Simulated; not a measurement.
# A ladder of settings on the unslipped end of a generalised stacking fault on (111) of Pb (72 atoms), part 3 of 3

One fixed geometry of the unslipped end of a generalised stacking fault on (111) of Pb (72 atoms) is solved on a ladder of settings. A setting counts as converged where the r.m.s. difference of forces stays under 1 % of the r.m.s. force.

Kohn-Sham DFT, PBE, PAW (set soft_2), plane waves.

The cell: 72 Pb. The host structure and its lattice constant were typed by rule, without a check against the phase diagram. No spin–orbit coupling is included.

So far. Step 9 (Support functions high): Forces differ from the reference by 0.078 meV/Å r.m.s., 0.17 % of their size, well within a tolerance of 1 %; the energy by -0.86 meV/atom. It took 12 min and 37 cycles; the reference's time can't be set against it, since the two runs asked for unlike analyses. Step 10 (Γ point alone): Forces differ from the reference by 25 meV/Å r.m.s., 53 % of their size, far over a tolerance of 1 %; the energy by -16 meV/atom and the pressure by +0.085 GPa.

**12. What the reference run shows**

With the settings judged, the reference run is read for its physics.

Length of the force by element:

| element | coordination | atoms | mean length of the force (eV/Å) | spread | least | most |
| --- | --- | --- | --- | --- | --- | --- |
| Pb | all | 72 | 0.0725 | 0.0368 | 0.0044 | 0.141 |

Intrinsic-atomic-orbital charges by element:

| element | coordination | atoms | mean charge (e) | spread | least | most |
| --- | --- | --- | --- | --- | --- | --- |
| Pb | all | 72 | 0 | 0.0015 | -0.0039 | 0.0029 |

Density of states as counts of states in windows of 0.5 eV (from the Fermi level), total and the larger projections:

| from (eV) | to (eV) | total | Pb p | Pb s |
| --- | --- | --- | --- | --- |
| -10 | -9.5 | 12.7 | 4.0 | 8.6 |
| -9.5 | -9 | 12.8 | 3.6 | 9.0 |
| -9 | -8.5 | 15.7 | 4.2 | 11.4 |
| -8.5 | -8 | 23.3 | 4.0 | 19.0 |
| -8 | -7.5 | 20.4 | 2.6 | 17.6 |
| -7.5 | -7 | 23.2 | 2.0 | 21.1 |
| -7 | -6.5 | 14.0 | 0.3 | 13.6 |
| -6.5 | -4.5 | 0.0 | 0.0 | 0.0 |
| -4.5 | -4 | 2.5 | 2.5 | 0.0 |
| -4 | -3.5 | 6.6 | 6.4 | 0.2 |
| -3.5 | -3 | 13.1 | 12.4 | 0.5 |
| -3 | -2.5 | 23.1 | 21.3 | 1.4 |
| -2.5 | -2 | 26.8 | 23.3 | 3.0 |
| -2 | -1.5 | 15.9 | 13.7 | 1.9 |
| -1.5 | -1 | 33.2 | 26.0 | 6.5 |
| -1 | -0.5 | 7.1 | 6.6 | 0.3 |
| -0.5 | 0 | 15.0 | 12.7 | 1.8 |
| 0 | 0.5 | 26.0 | 22.9 | 2.2 |
| 0.5 | 1 | 21.0 | 19.1 | 1.1 |
| 1 | 1.5 | 19.1 | 16.7 | 1.5 |
| 1.5 | 2 | 28.5 | 25.7 | 1.1 |
| 2 | 2.5 | 19.2 | 17.5 | 0.6 |
| 2.5 | 3 | 34.3 | 30.0 | 1.8 |

The curve was stored every 0.10 eV, coarse against its broadening of 0.08 eV, so these counts are rough.

Between -18 and -10 eV lie 742 more states.

The levels nearest the highest filled one (over half full), pooled over k-points and spins:

| level less the highest filled one (eV) | occupation |
| --- | --- |
| -0.0379 | 1.59 |
| -0.0298 | 1.51 |
| -0.009 | 1.31 |
| -0.0071 | 1.29 |
| -0.0021 | 1.24 |
| 0 | 1.22 |
| 0.0267 | 0.956 |
| 0.0399 | 0.831 |
| 0.0746 | 0.539 |
| 0.0808 | 0.494 |
| 0.105 | 0.34 |
| 0.111 | 0.311 |

Electrostatic potential energy in the cb plane at fractional x = 0.000, with atoms of Pb within 0.2 Å of it. With pseudopotentials it is smooth inside the atoms' cores, unlike the true potential.

Ten even steps from '0' (-30 eV) to '9' (14 eV), each cell a mean:
```
10699999999999999996011048999999999999998501
25899999999998778998632589999999999877899852
89999999999962003799988999999999986100489998
99999999999830320599999999999999982031079999
99999999999840110699999999999999983010179999
99999977789984225899999999987789997423689999
99998510158999889999999999841016899988999999
99997113117999999999999999601302899999999999
99998202027999999999999999710103899999999999
78999732379999999999877899863247999999999987
03799988899999999997300279998899999999999720
20589999999999999995023048999999999999998403
10699999999999999996011058999999999999998501
25899999999998778998532589999999999777899852
89999999999962003899988999999999986100489998
99999999999830320699999999999999982031069999
99999999999840111699999999999999983010179999
99999877789984236899999999987789997423689999
99998510158999889999999999841016899988999999
99997113117999999999999999601302899999999999
99998202028999999999999999710103899999999999
78999732379999999999877899863247999999999987
02799988899999999997300269998899999999999720
20589999999999999995023038999999999999998403
```
Columns run along c (17.2 Å; values clipped at the 3rd and 97th percentile), rows up along b (12.1 Å). Atoms in or near the plane, at fractional coordinates: Pb at (0.99, 0.50), Pb at (0.17, 0.67), Pb at (0.33, 0.83), Pb at (0.99, 0.00), Pb at (0.16, 0.17), Pb at (0.33, 0.33), Pb at (0.50, 0.50), Pb at (0.66, 0.67), Pb at (0.83, 0.83), Pb at (0.50, 0.00), Pb at (0.66, 0.17), Pb at (0.83, 0.33).

ELF in the cb plane at fractional x = 0.000, with atoms of Pb within 0.2 Å of it. It is the smooth field of the valence electrons, not physical close to the nuclei.

Ten even steps from '0' (0.01) to '9' (0.40), each cell a mean:
```
28974444432234555579821697544443223555557972
99854445443468888657999986444444357898765899
76533445544699779865777753344444579867985577
44322344545894007975454432234444589301896555
44322455555796128964444432345555589513986444
44335789875689999754444433578987568999974445
54457986897567776433444445898689756777643344
44468920188655443222344446981039864544322234
55458941398644443223455556893159854444322345
98656999997444444346899865799998644444434689
79865678764334444468977996567776433445446897
06975444432223444579600597545443223444457950
27974444432234555579721697544443223555557971
99853444443478998657999985444444357898765899
77533344444799779865777753344444479967985577
44222344445894007975454432234444589301896555
43323455555796128964444432345555589513996444
44335789875689999754444434578987568999974444
44458986897567776433444445898689756777643344
44469920298655543222344446981039854444322234
55468941498544443223455556893159854444322345
98657999997444444346889865799998644444434689
79865677764334444468976996567775333444446996
06975455432233444579600497545443223344457950
```
Columns run along c (17.2 Å), rows up along b (12.1 Å). Atoms in or near the plane, at fractional coordinates: Pb at (0.99, 0.50), Pb at (0.17, 0.67), Pb at (0.33, 0.83), Pb at (0.99, 0.00), Pb at (0.16, 0.17), Pb at (0.33, 0.33), Pb at (0.50, 0.50), Pb at (0.66, 0.67), Pb at (0.83, 0.83), Pb at (0.50, 0.00), Pb at (0.66, 0.17), Pb at (0.83, 0.33).

Intrinsic-atomic-orbital charges run from -0.00 to +0.00 e. Among metals such projection charges depend strongly on the orbitals used and are no measure of ionicity. Within 0.4 eV of the Fermi level the largest share is Pb p (89 % of the projected weight).

**13. Local order**

These statistics describe the geometry on which the runs were made.

Density 11.3 g/cm³, 30.50 Å³ an atom.

Pair distribution function in bins of 0.1 Å:

| r (Å) | total |
| --- | --- |
| 3.35 | 0.00 |
| 3.45 | 11.50 |
| 3.55 | 11.80 |
| 3.65 | 0.41 |
| 3.75 | 0.00 |
| 3.85 | 0.00 |
| 3.95 | 0.00 |
| 4.05 | 0.00 |
| 4.15 | 0.00 |
| 4.25 | 0.00 |
| 4.35 | 0.00 |
| 4.45 | 0.00 |
| 4.55 | 0.00 |
| 4.65 | 0.00 |
| 4.75 | 0.00 |
| 4.85 | 0.00 |
| 4.95 | 5.12 |
| 5.05 | 0.80 |
| 5.15 | 0.00 |
| 5.25 | 0.00 |
| 5.35 | 0.00 |
| 5.45 | 0.00 |
| 5.55 | 0.00 |
| 5.65 | 0.00 |
| 5.75 | 0.00 |
| 5.85 | 0.00 |
| 5.95 | 0.00 |
| 6.05 | 13.30 |
| 6.15 | 2.46 |
| 6.25 | 0.00 |
| 6.35 | 0.00 |
| 6.45 | 0.00 |
| 6.55 | 0.00 |
| 6.65 | 0.00 |
| 6.75 | 0.00 |
| 6.85 | 0.00 |
| 6.95 | 2.58 |
| 7.05 | 3.20 |
| 7.15 | 0.15 |
| 7.25 | 0.00 |
| 7.35 | 0.00 |
| 7.45 | 0.00 |
| 7.55 | 0.00 |
| 7.65 | 0.00 |

Bonds by pair of elements; cutoffs follow the first minimum of g(r), held within bounds set by covalent radii, and pairs that aren't listed don't count as bonded:

| pair A-B | cutoff (Å) | bonds | mean length (Å) | spread (Å) | shortest (Å) | B about A | A about B |
| --- | --- | --- | --- | --- | --- | --- | --- |
| Pb-Pb | 3.98 | 432 | 3.51 | 0.029 | 3.45 | 12 | 12 |

How many atoms have how many bonded neighbours:

| element | mean | 12 |
| --- | --- | --- |
| Pb | 12 | 72 |

The first maximum of g(r) stands at about 3.51 Å. With the cutoffs above, all Pb atoms have 12 bonded neighbours.

A closer look about Pb36, which bears the longest force: 13 atoms, nearest first, numbered in the order of the input, with positions taken from that point.

| atom | x | y | z | distance (Å) | bonds | intrinsic-atomic-orbital charge (e) | Fx | Fy | Fz (eV/Å) |
| --- | --- | --- | --- | --- | --- | --- | --- | --- | --- |
| Pb36 | 0.00 | 0.00 | 0.00 | 0.00 | 12 | 0.00 | -0.023 | -0.039 | 0.133 |
| Pb67 | 1.74 | 0.98 | -2.84 | 3.47 | 12 | 0.00 | 0.018 | 0.019 | -0.018 |
| Pb71 | -1.75 | 0.99 | -2.84 | 3.48 | 12 | 0.00 | -0.021 | -0.010 | -0.019 |
| Pb15 | 1.76 | 3.01 | 0.01 | 3.49 | 12 | 0.00 | -0.011 | -0.006 | 0.090 |
| Pb33 | -1.76 | 3.01 | 0.01 | 3.49 | 12 | 0.00 | 0.053 | -0.010 | 0.113 |
| Pb18 | 3.50 | -0.03 | 0.00 | 3.50 | 12 | 0.00 | 0.008 | -0.010 | 0.132 |
| Pb55 | -1.75 | -3.05 | 0.01 | 3.51 | 12 | 0.00 | 0.005 | -0.006 | 0.098 |
| Pb72 | -0.01 | -2.06 | -2.85 | 3.51 | 12 | 0.00 | -0.010 | 0.036 | 0.004 |
| Pb8 | -3.52 | 0.00 | 0.02 | 3.52 | 12 | 0.00 | 0.012 | -0.033 | 0.097 |
| Pb41 | 1.76 | -3.06 | 0.01 | 3.53 | 12 | 0.00 | -0.023 | 0.024 | 0.109 |
| Pb37 | 0.00 | 1.98 | 2.97 | 3.57 | 12 | 0.00 | -0.036 | 0.033 | -0.092 |
| Pb56 | -1.77 | -1.04 | 2.96 | 3.60 | 12 | 0.00 | 0.030 | 0.014 | -0.093 |
| Pb42 | 1.74 | -1.04 | 2.98 | 3.61 | 12 | 0.00 | 0.002 | -0.016 | -0.116 |

The column of bonds counts only the pairs Pb-Pb within 3.98 Å; other neighbours, such as metal atoms beside each other in a compound, aren't counted, and periodic images can show an atom twice.

**14. Outcome**

* free energy per atom: -11906.3959 eV/atom
* density: 11.28 g/cm³
* pressure: 2.455 GPa
* r.m.s. force component: 0.04695 eV/Å
* wall time of the 9 DFT runs: 22 min

What this shows: No finished run tests a higher cutoff or a denser k-mesh on its own, so convergence there is open, and in a cell without a clear gap sampling can be the largest error. Of the numerical variants, cutoff 350 eV (0.076 %) and support functions high (0.17 %) stay within 1 % of the reference; support functions low (1.4 %), Γ point alone (53 %) and cutoff 200 eV (63 %) lie over 1 %. Among the changes of functional, dispersion, potentials or spin set against this reference, functional r2SCAN (500 eV) moves the forces most, by 9.7 meV/Å r.m.s. (21 %). Differences between support functions and plane waves include what basis error the plane-wave run still has.

33 levels are partly filled, by over 2 % (on the run's k-points), as in a metal. With the cutoffs above, all Pb atoms have 12 bonded neighbours.

What to keep in mind: The pressure of 2.5 GPa says that the cell would expand at this level of theory.

Wall times in the study that this comes from, which may hold more runs than are used here (Pb, 72 atoms), all on 8 threads of Intel Xeon Platinum 8488C (Sapphire Rapids), shared host:

| run | level | k-mesh | cutoff | wall time |
| --- | --- | --- | --- | --- |
| SCF and DOS | PBE | 2×2×1 | 420 eV | 87 s |
| SCF | PBE, low-accuracy support functions | 2×2×1 | 420 eV | 76 s |
| SCF and DOS (altered settings) | PBE | 2×2×1 | 200 eV | 33 s |
| SCF and DOS | r2SCAN | 2×2×1 | 500 eV | 2.3 min |
| SCF and DOS | PBE+D3(BJ) | 2×2×1 | 420 eV | 82 s |
| SCF and DOS | revPBE | 2×2×1 | 420 eV | 78 s |
| SCF and DOS | PBE | 2×2×1 | 350 eV | 63 s |
| SCF | PBE, high-accuracy support functions | 2×2×1 | 420 eV | 12 min |
| SCF and DOS (altered settings) | PBE | 1×1×1 | 420 eV | 16 s |

[Logs are printed without paths, hosts, clocks, repeated set-up lines and the standing remarks that a program may print on its own settings, such as how far it seeks lower states.]

[Hosts, paths, dates, database ids (printed as entryN), source tags and the programs' standing remarks are cut or masked in the printed files.]
